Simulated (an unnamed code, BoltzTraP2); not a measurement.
# RbLiH2 (invented, started as alpha-NaFeO2): deformation potentials from strained cells

Aim: how do the band edges of RbLiH2 (invented, started as alpha-NaFeO2) move and split under small strains? The cell was relaxed beforehand at this level; its volume lies 2.1 % under that of the starting entry.

Program: the unnamed code. Level of theory: DFT PBEsol, scalar-relativistic, plane waves, PAW. Results are calculated unless marked as measured.

## 1. Set-up

The structure is trigonal, space group R-3m (No. 166). The conventional cell has a = 3.503 Å, b = 3.503 Å, c = 18.110 Å, α = 90.00°, β = 90.00°, γ = 120.00°. Li has 6 H at 2.31 Å nearest. Rb has 6 H at 2.78 Å nearest. Nearest to H lie 3 Li at 2.31 Å and 3 Rb at 2.78 Å. Farther neighbours are not listed.

Coordinates:

```cif
data_structure
_symmetry_space_group_name_H-M 'P 1'
_symmetry_Int_Tables_number 1
_cell_length_a 6.3665
_cell_length_b 6.3665
_cell_length_c 6.3665
_cell_angle_alpha 31.936
_cell_angle_beta 31.936
_cell_angle_gamma 31.936
_cell_volume 64.15
loop_
_atom_site_label
_atom_site_type_symbol
_atom_site_fract_x
_atom_site_fract_y
_atom_site_fract_z
_atom_site_occupancy
Li1 Li 0.00000 0.00000 0.00000 1
Rb2 Rb 0.50000 0.50000 0.50000 1
H3 H 0.27218 0.27218 0.27218 1
H4 H 0.72782 0.72782 0.72782 1
```

## 2. Tighter thresholds

The runs that follow take small differences, which need a base closer to rest than an ordinary relaxation gives.

Input file input.yaml:

```yaml
crystal:
  lattice:
    - [1.751439845, 1.0111944375, 6.0367739871]
    - [-1.751439845, 1.0111944375, 6.0367739871]
    - [0.0, -2.0223883604, 6.0367740733]
  atoms:
    - { symbol: Li, position: [1.0, 0.0, 0.0] }
    - { symbol: Rb, position: [0.5, 0.5, 0.5] }
    - { symbol: H, position: [0.2721795104, 0.2721795104, 0.2721795104] }
    - { symbol: H, position: [0.7278204896, 0.7278204896, 0.7278204896] }
kpoints:
  mp_grid: { grid: [9, 9, 9] }
hamiltonian:
  xc: pbesol
scf:
  occupations: { method: fixed }
output:
  forces: true
  stress: true
  eigenvalues: true
relax:
  adjacent_minimum: "off"
  f_tol: 0.001
  max_steps: 60
  cell: { stress_tol: 0.01 }
```

On the command line:

```
$ dft run input.yaml --threads 2 --pin off --max-ram 5120MiB --backend cpu --events-out ev --progress --plain --runs-dir out
```

Numbers of over 12 decimals in the logs are rounded to 6 here.

Output:

```text
[...]
cell:  # Å, volume = 64.1484 Å³
    - [1.751440, 1.011194, 6.036774]
    - [-1.751440, 1.011194, 6.036774]
    - [0.0, -2.022388, 6.036774]
  atoms:
    - { symbol: Li, position: [1.0, 0.0, -5.551115123125783e-17] }
    - { symbol: Rb, position: [0.5, 0.5, 0.5] }
    - { symbol: H, position: [0.2721795104, 0.2721795104, 0.2721795104] }
    - { symbol: H, position: [0.7278204896, 0.7278204896, 0.727820] }
[key lines of the parts left out:]
SCF converged after 6 iterations
Free energy (F): -3451.715611 eV
Fermi energy:    2.654066 eV
P = ⅓ Tr σ = -0.0047 GPa (-0.047 kbar)
```

Run time: 10 s. Hardware: 2 threads of Arm Neoverse N1, shared host; peak memory 0.36 GiB; 15 s of CPU time.

Little changed from the start: no atom moved by 0.005 Å and no cell edge by 0.1 %.

This step gave:

| Item | Value |
| --- | --- |
| free energy | -3451.7156 eV |
| pressure | -0.004723 GPa |
| energy per atom | -862.9289 eV |
| volume per atom | 16.04 Å³ |
| VBM k | 0.1111, 0.1111, -0.4444 |
| CBM k | 0, 0, 0 |
| gap on the ground-state mesh | 2.504 eV |
| direct gap on the ground-state mesh | 2.668 eV |

## 3. Curvature at the band edges

The curvature is taken from levels at small steps around each extremum, in 13 directions and at two step lengths.

input.yaml, the sections that differ from step 2:

```yaml
scf:
  occupations: { method: gaussian, width: 0.01 }
  n_extra_bands: 10
output:
  eigenvalues: true
  eigenstates:
    kpoints:
      - [0.0, 0.0, 0.0]
      - [0.002230002, -0.002230002, 0.0]
      - [0.001287493, 0.001287493, -0.002574985]
      - [0.007686259, 0.007686259, 0.007686259]
      - [0.002487245, -0.000666455, -0.001820789]
      - [0.000666455, -0.002487245, 0.001820789]
      - [0.007011856, 0.003858156, 0.005435006]
      - [-0.003858156, -0.007011856, -0.005435006]
      [... 204 more points cut here ...]
checkpoint:
  read: start.run
  write: ck
  compress: false
  write_wavefunctions: false
  write_every: 100000
# crystal, kpoints, hamiltonian: as in step 2
# relax: removed
```

Output:

```text
Warning: checkpoint.read: basis.xc_grid differs: saved 2, current 1 (points along each axis for each point of the dense box; where the key is left out runs that use forces, runs that use the stress, dielectric runs by a finite field, finite-displacement phonons, runs of phonons.displacement_patterns under a GGA or a meta-GGA, phonons by method: dfpt, dielectric runs by the response, runs on support functions, runs on [...]
[...]
--- Band table (eV; the first three rows and the last of 85) ---
  k-point 0: bands = [... 3 lower, -7.4725, -7.4725, -0.7794, 2.1946, 5.1578, 9.6137, 9.6137, 11.6650, ... 6 higher]
  k-point 1: bands = [... 3 lower, -7.7045, -7.5179, -0.5789, 2.1799, 5.5503, 8.7786, 9.9687, 11.2930, ... 6 higher]
  k-point 2: bands = [... 3 lower, -8.0771, -7.6301, -0.0704, 2.1693, 6.3049, 7.8344, 9.6404, 10.6999, ... 6 higher]
  k-point 84: bands = [... 3 lower, -7.7040, -7.5181, 0.2357, 0.9404, 6.5771, 8.7552, 9.9134, 9.9240, ... 6 higher]
[key lines of the parts left out:]
SCF converged after 3 iterations
Free energy (F): -3451.715623 eV
Fermi energy:    3.905971 eV
```

Wall time 11 s (2 threads); peak memory 0.35 GiB.

This step gave:

| Quantity | Value |
| --- | --- |
| gap | 2.478 eV |
| least direct gap at the extrema | 2.620 eV |

Principal masses from central differences at 0.008 and 0.03 1/Å; none where several bands meet, where no mass tensor could be fitted or where the gap at the point is too small for a parabola. Band extrema:

| band | point | k1 | k2 | k3 | valleys in the zone | degeneracy | E - E_VBM (eV) | direct gap there (eV) | m1 (m_e) | m2 (m_e) | m3 (m_e) | DOS mass of one valley (m_e) | conductivity mass (m_e) | non-parabolicity (1/eV) |
| --- | --- | --- | --- | --- | --- | --- | --- | --- | --- | --- | --- | --- | --- | --- |
| conduction | Γ | 0 | 0 | 0 | 1 | 1 | 2.493 | 2.963 | 0.349 | 0.502 | 0.502 | 0.445 | 0.438 | - |
| conduction | F | 0 | -0.5 | -0.5 | 3 | 1 | 2.478 | 3.373 | 0.398 | 0.478 | 4.62 | 0.958 | 0.622 | - |
| valence | (0.03,0.03,0.52) | 0.0335 | 0.0335 | -0.4818 | 6 | 1 | 0 | 2.62 | 0.353 | 2.23 | 17.7 | 2.4 | 0.9 | - |
| valence | Γ | 0 | 0 | 0 | 1 | 1 | -0.4699 | 2.963 | - | - | - | - | - | - |

The refined gap is 2.478 eV, 26 meV under the value on the ground-state mesh, which misses an extremum.

## 4. Strained cell: uniform, +0.5 %

Uniform scaling of the cell gives the volume potentials and the stiffness against it.

The cell differs from the one that the last finished run ended in (a 6.367 → 6.398 Å, b 6.367 → 6.398 Å, c 6.367 → 6.398 Å).

Input file input.yaml:

```yaml
crystal:
  lattice:
    - [1.7601970442, 1.0162504097, 6.066957857]
    - [-1.7601970442, 1.0162504097, 6.066957857]
    - [0.0, -2.0325003022, 6.0669579437]
  atoms:
    - { symbol: Li, position: [1.0, 0.0, 0.0] }
    - { symbol: Rb, position: [0.5, 0.5, 0.5] }
    - { symbol: H, position: [0.2721795104, 0.2721795104, 0.2721795104] }
    - { symbol: H, position: [0.7278204896, 0.7278204896, 0.7278204896] }
kpoints:
  mp_grid: { grid: [6, 6, 6] }
hamiltonian:
  xc: pbesol
scf:
  occupations: { method: gaussian, width: 0.01 }
  n_extra_bands: 7
output:
  forces: true
  stress: true
  eigenvalues: true
  eigenstates:
    kpoints:
      - [0.0, 0.0, 0.0]
      - [-0.001694311, 0.498748204, 0.498748204]
      - [0.498748204, -0.001694311, 0.498748204]
      - [0.498748204, 0.498748204, -0.001694311]
      - [-0.033467159, -0.033467159, 0.481813935]
      - [-0.033467159, 0.481813935, -0.033467159]
      - [0.481813935, -0.033467159, -0.033467159]
  write_potential: true
  volumetric_format: npy
relax:
  adjacent_minimum: "off"
  f_tol: 0.002
  max_steps: 30
```

Output:

```text
[...]
--- Relaxed structure (3 steps of the walk, 2 accepted, 0 SCFs on fresh bases) ---
  F+E_penalty+E_count = -3451.71469699 eV   max|allowed force component| = 1.040e-5 eV/Å
  atoms:
    - { symbol: Li, position: [1.0, -1.1102230246251565e-16, 0.0] }
    - { symbol: Rb, position: [0.5, 0.5, 0.5] }
    - { symbol: H, position: [0.271904, 0.271904, 0.271904] }
    - { symbol: H, position: [0.728096, 0.728096, 0.728096] }
[key lines of the parts left out:]
SCF converged after 5 iterations
Free energy (F): -3451.714697 eV
Fermi energy:    3.802518 eV
P = ⅓ Tr σ = -0.2701 GPa (-2.701 kbar)
```

The job ended after 8.8 s (2 threads; peak memory 0.32 GiB).

Relaxation path:

| step | energy less that of the first step (eV) | largest force component (eV/Å) |
| --- | --- | --- |
| 1 | 0.0000 | 0.0134 |
| 2 | 0.0000 | 0.0144 |
| 3 | -0.0001 | 0.0000 |

Relaxation step 2 was tried and not accepted.

Forces are held to the 12 operations that the run works with; a distortion that breaks them can't arise in this run.

The relaxed structure:

```
Li Rb H
1.0
     1.76020    1.01625    6.06696
    -1.76020    1.01625    6.06696
     0.00000   -2.03250    6.06696
Li Rb H
1 1 2
Cartesian
  1.7602 1.0163 6.0670
  0.0000 0.0000 9.1004
  0.0000 0.0000 4.9489
  0.0000 0.0000 13.2520
```

From the run's Fermi level; bands 1 to 7 are filled. Levels at the listed points:

| k1 | k2 | k3 | band 5 (eV) | band 6 (eV) | band 7 (eV) | band 8 (eV) | band 9 (eV) | band 10 (eV) |
| --- | --- | --- | --- | --- | --- | --- | --- | --- |
| 0 | 0 | 0 | -11.39 | -4.644 | -1.722 | 1.247 | 5.698 | 5.698 |
| -0.0017 | 0.4987 | 0.4987 | -11.73 | -2.26 | -2.118 | 1.247 | 3.563 | 4.178 |
| 0.4987 | -0.0017 | 0.4987 | -11.73 | -2.26 | -2.118 | 1.247 | 3.563 | 4.178 |
| 0.4987 | 0.4987 | -0.0017 | -11.73 | -2.26 | -2.118 | 1.247 | 3.563 | 4.178 |
| -0.0335 | -0.0335 | 0.4818 | -11.73 | -2.945 | -1.247 | 1.397 | 2.745 | 3.885 |
| -0.0335 | 0.4818 | -0.0335 | -11.73 | -2.945 | -1.247 | 1.397 | 2.745 | 3.885 |
| 0.4818 | -0.0335 | -0.0335 | -11.73 | -2.945 | -1.247 | 1.397 | 2.745 | 3.885 |

The pressure is -0.27 GPa.

## 5. Strained cell: uniform, -0.5 %

The same strain reversed: the difference of the two runs gives the linear term.

The cell differs from the one that the last finished run ended in (a 6.398 → 6.335 Å, b 6.398 → 6.335 Å, c 6.398 → 6.335 Å).

Changes to input.yaml since step 4:

```diff
@@ -2,5 +2,5 @@
   lattice:
-    - [1.7601970442, 1.0162504097, 6.066957857]
-    - [-1.7601970442, 1.0162504097, 6.066957857]
-    - [0.0, -2.0325003022, 6.0669579437]
+    - [1.7426826458, 1.0061384653, 6.0065901172]
+    - [-1.7426826458, 1.0061384653, 6.0065901172]
+    - [0.0, -2.0122764186, 6.0065902029]
   atoms:
```

Output:

```text
[...]
Crystal: 4 atoms, lattice volume = 63.191 Å³
Basis set: ecut = 420 eV, 1239 PW (Γ), FFT grids on a1−a2, a2, −a2+a3, exchange–correlation on 48×90×48 points (8 copies of the dense FFT grid, shifted against one another)
Bands: 14, of which v1, the nominal top of the filled ones, is band 7 counted from 1 (6 counted from 0)
Symmetry: 12 space group operations
[...]
--- Relaxed structure (3 steps of the walk, 2 accepted, 0 SCFs on fresh bases) ---
  F+E_penalty+E_count = -3451.71473326 eV   max|allowed force component| = 3.151e-5 eV/Å
  atoms:
    - { symbol: Li, position: [1.0, 5.551115123125783e-17, 5.551115123125783e-17] }
    - { symbol: Rb, position: [0.5, 0.5, 0.5] }
    - { symbol: H, position: [0.272463, 0.272463, 0.272463] }
    - { symbol: H, position: [0.727537, 0.727537, 0.727537] }
[key lines of the parts left out:]
SCF converged after 5 iterations
Free energy (F): -3451.714733 eV
Fermi energy:    4.006234 eV
P = ⅓ Tr σ = 0.2775 GPa (2.775 kbar)
```

It took 9.3 s on 2 threads; peak memory 0.32 GiB.

Relaxation path:

| step | energy less that of the first step (eV) | largest force component (eV/Å) |
| --- | --- | --- |
| 1 | 0.0000 | 0.0142 |
| 2 | 0.0000 | 0.0165 |
| 3 | -0.0001 | 0.0000 |

Relaxation step 2 was tried and not accepted.

Forces are held to the 12 operations that the run works with; a distortion that breaks them can't arise in this run.

Final coordinates:

```xyz
4
Lattice="1.7427 1.0061 6.0066 -1.7427 1.0061 6.0066 0.0000 -2.0123 6.0066" Properties=species:S:1:pos:R:3 pbc="T T T"
Li    1.7427    1.0061    6.0066
Rb    0.0000    0.0000    9.0099
H     0.0000    0.0000    4.9097
H     0.0000    0.0000   13.1100
```

From the run's Fermi level; bands 1 to 7 are filled. Levels at the listed points:

| k1 | k2 | k3 | band 5 (eV) | band 6 (eV) | band 7 (eV) | band 8 (eV) | band 9 (eV) | band 10 (eV) |
| --- | --- | --- | --- | --- | --- | --- | --- | --- |
| 0 | 0 | 0 | -11.36 | -4.722 | -1.694 | 1.262 | 5.722 | 5.722 |
| -0.0017 | 0.4987 | 0.4987 | -11.74 | -2.293 | -2.151 | 1.23 | 3.65 | 4.195 |
| 0.4987 | -0.0017 | 0.4987 | -11.74 | -2.293 | -2.151 | 1.23 | 3.65 | 4.195 |
| 0.4987 | 0.4987 | -0.0017 | -11.74 | -2.293 | -2.151 | 1.23 | 3.65 | 4.195 |
| -0.0335 | -0.0335 | 0.4818 | -11.73 | -3.01 | -1.23 | 1.365 | 2.723 | 3.988 |
| -0.0335 | 0.4818 | -0.0335 | -11.73 | -3.01 | -1.23 | 1.365 | 2.723 | 3.988 |
| 0.4818 | -0.0335 | -0.0335 | -11.73 | -3.01 | -1.23 | 1.365 | 2.723 | 3.988 |

The pressure is 0.28 GPa.

## 6. Strained cell: along x, +0.5 %

A stretch along x gives the potentials and stresses for that axis.

Changes to input.yaml since step 5:

```diff
@@ -2,5 +2,5 @@
   lattice:
-    - [1.7426826458, 1.0061384653, 6.0065901172]
-    - [-1.7426826458, 1.0061384653, 6.0065901172]
-    - [0.0, -2.0122764186, 6.0065902029]
+    - [1.7601970442, 1.0111944375, 6.0367739871]
+    - [-1.7601970442, 1.0111944375, 6.0367739871]
+    - [0.0, -2.0223883604, 6.0367740733]
   atoms:
```

Output:

```text
[...]
Crystal: 4 atoms, lattice volume = 64.469 Å³
Basis set: ecut = 420 eV, 1249 PW (Γ), FFT grids on a1−a2, a2, −a2+a3, exchange–correlation on 48×90×48 points (8 copies of the dense FFT grid, shifted against one another)
Bands: 14, of which v1, the nominal top of the filled ones, is band 7 counted from 1 (6 counted from 0)
Symmetry: 4 space group operations
[...]
--- Relaxed structure (4 steps of the walk, 4 accepted, 0 SCFs on fresh bases) ---
  F+E_penalty+E_count = -3451.71541895 eV   max|allowed force component| = 6.318e-5 eV/Å
  atoms:
    - { symbol: Li, position: [1.0, 5.551115123125783e-17, 0.0] }
    - { symbol: Rb, position: [0.5, 0.5, 0.5] }
    - { symbol: H, position: [0.270780, 0.270780, 0.274841] }
    - { symbol: H, position: [0.729220, 0.729220, 0.725159] }
[key lines of the parts left out:]
SCF converged after 4 iterations
Free energy (F): -3451.715419 eV
Fermi energy:    3.876763 eV
P = ⅓ Tr σ = -0.0864 GPa (-0.864 kbar)
```

Wall time 20 s (2 threads); peak memory 0.35 GiB; 27 s of CPU time.

The steps of the relaxation:

| step | energy less that of the first step (eV) | largest force component (eV/Å) |
| --- | --- | --- |
| 1 | 0.0000 | 0.0087 |
| 2 | -0.0001 | 0.0025 |
| 3 | -0.0001 | 0.0024 |
| 4 | -0.0001 | 0.0001 |

Forces are held to the 4 operations that the run works with; a distortion that breaks them can't arise in this run.

The relaxed structure:

```cif
data_structure
_symmetry_space_group_name_H-M 'P 1'
_symmetry_Int_Tables_number 1
_cell_length_a 6.3689
_cell_length_b 6.3689
_cell_length_c 6.3665
_cell_angle_alpha 31.971
_cell_angle_beta 31.971
_cell_angle_gamma 32.088
_cell_volume 64.47
loop_
_atom_site_label
_atom_site_type_symbol
_atom_site_fract_x
_atom_site_fract_y
_atom_site_fract_z
_atom_site_occupancy
Li1 Li 0.00000 0.00000 0.00000 1
Rb2 Rb 0.50000 0.50000 0.50000 1
H3 H 0.27078 0.27078 0.27484 1
H4 H 0.72922 0.72922 0.72516 1
```

From the run's Fermi level; bands 1 to 7 are filled. Levels at the listed points:

| k1 | k2 | k3 | band 5 (eV) | band 6 (eV) | band 7 (eV) | band 8 (eV) | band 9 (eV) | band 10 (eV) |
| --- | --- | --- | --- | --- | --- | --- | --- | --- |
| 0 | 0 | 0 | -11.38 | -4.678 | -1.71 | 1.251 | 5.658 | 5.74 |
| -0.0017 | 0.4987 | 0.4987 | -11.74 | -2.281 | -2.146 | 1.239 | 3.572 | 4.184 |
| 0.4987 | -0.0017 | 0.4987 | -11.74 | -2.281 | -2.146 | 1.239 | 3.572 | 4.184 |
| 0.4987 | 0.4987 | -0.0017 | -11.73 | -2.28 | -2.119 | 1.227 | 3.614 | 4.189 |
| -0.0335 | -0.0335 | 0.4818 | -11.73 | -2.976 | -1.227 | 1.385 | 2.741 | 3.897 |
| -0.0335 | 0.4818 | -0.0335 | -11.73 | -2.978 | -1.261 | 1.38 | 2.738 | 3.921 |
| 0.4818 | -0.0335 | -0.0335 | -11.73 | -2.978 | -1.261 | 1.38 | 2.738 | 3.921 |

## 7. Strained cell: along x, -0.5 %

The opposite sign, so that central differences cancel the even orders.

Changes to input.yaml since step 6:

```diff
@@ -2,4 +2,4 @@
   lattice:
-    - [1.7601970442, 1.0111944375, 6.0367739871]
-    - [-1.7601970442, 1.0111944375, 6.0367739871]
+    - [1.7426826458, 1.0111944375, 6.0367739871]
+    - [-1.7426826458, 1.0111944375, 6.0367739871]
     - [0.0, -2.0223883604, 6.0367740733]
```

Output:

```text
[...]
Crystal: 4 atoms, lattice volume = 63.828 Å³
Basis set: ecut = 420 eV, 1245 PW (Γ), FFT grids on a1−a2, a2, −a2+a3, exchange–correlation on 48×90×48 points (8 copies of the dense FFT grid, shifted against one another)
Bands: 14, of which v1, the nominal top of the filled ones, is band 7 counted from 1 (6 counted from 0)
Symmetry: 4 space group operations
[...]
--- Relaxed structure (4 steps of the walk, 4 accepted, 0 SCFs on fresh bases) ---
  F+E_penalty+E_count = -3451.71543626 eV   max|allowed force component| = 1.206e-5 eV/Å
  atoms:
    - { symbol: Li, position: [1.0, 5.551115123125783e-17, 0.0] }
    - { symbol: Rb, position: [0.5, 0.5, 0.5] }
    - { symbol: H, position: [0.273536, 0.273536, 0.269616] }
    - { symbol: H, position: [0.726464, 0.726464, 0.730384] }
[key lines of the parts left out:]
SCF converged after 4 iterations
Free energy (F): -3451.715436 eV
Fermi energy:    3.941528 eV
P = ⅓ Tr σ = 0.0804 GPa (0.804 kbar)
```

It took 19 s on 2 threads; peak memory 0.36 GiB; 26 s of CPU time.

The steps of the relaxation:

| step | energy less that of the first step (eV) | largest force component (eV/Å) |
| --- | --- | --- |
| 1 | 0.0000 | 0.0087 |
| 2 | -0.0001 | 0.0028 |
| 3 | -0.0001 | 0.0022 |
| 4 | -0.0001 | 0.0000 |

Forces are held to the 4 operations that the run works with; a distortion that breaks them can't arise in this run.

Final coordinates:

```xyz
4
Lattice="1.7427 1.0112 6.0368 -1.7427 1.0112 6.0368 0.0000 -2.0224 6.0368" Properties=species:S:1:pos:R:3 pbc="T T T"
Li    1.7427    1.0112    6.0368
Rb    0.0000    0.0000    9.0552
H     0.0000    0.0079    4.9302
H     0.0000   -0.0079   13.1802
```

From the run's Fermi level; bands 1 to 7 are filled. Levels at the listed points:

| k1 | k2 | k3 | band 5 (eV) | band 6 (eV) | band 7 (eV) | band 8 (eV) | band 9 (eV) | band 10 (eV) |
| --- | --- | --- | --- | --- | --- | --- | --- | --- |
| 0 | 0 | 0 | -11.37 | -4.699 | -1.718 | 1.246 | 5.668 | 5.752 |
| -0.0017 | 0.4987 | 0.4987 | -11.74 | -2.283 | -2.134 | 1.228 | 3.629 | 4.178 |
| 0.4987 | -0.0017 | 0.4987 | -11.74 | -2.283 | -2.134 | 1.228 | 3.629 | 4.178 |
| 0.4987 | 0.4987 | -0.0017 | -11.74 | -2.284 | -2.161 | 1.24 | 3.587 | 4.172 |
| -0.0335 | -0.0335 | 0.4818 | -11.74 | -2.991 | -1.261 | 1.367 | 2.716 | 3.964 |
| -0.0335 | 0.4818 | -0.0335 | -11.74 | -2.987 | -1.228 | 1.372 | 2.719 | 3.941 |
| 0.4818 | -0.0335 | -0.0335 | -11.74 | -2.987 | -1.228 | 1.372 | 2.719 | 3.941 |

(Continued in part 2 of 2.)

[Launcher and loader lines and one remark on files are left out of these logs.]

[Logs are printed without paths, hosts, clocks, repeated set-up lines and the standing remarks that a program may print on its own settings, such as how far it seeks lower states.]

[Hosts, paths, dates, database ids (printed as entryN), source tags and the programs' standing remarks are cut or masked in the printed files.]
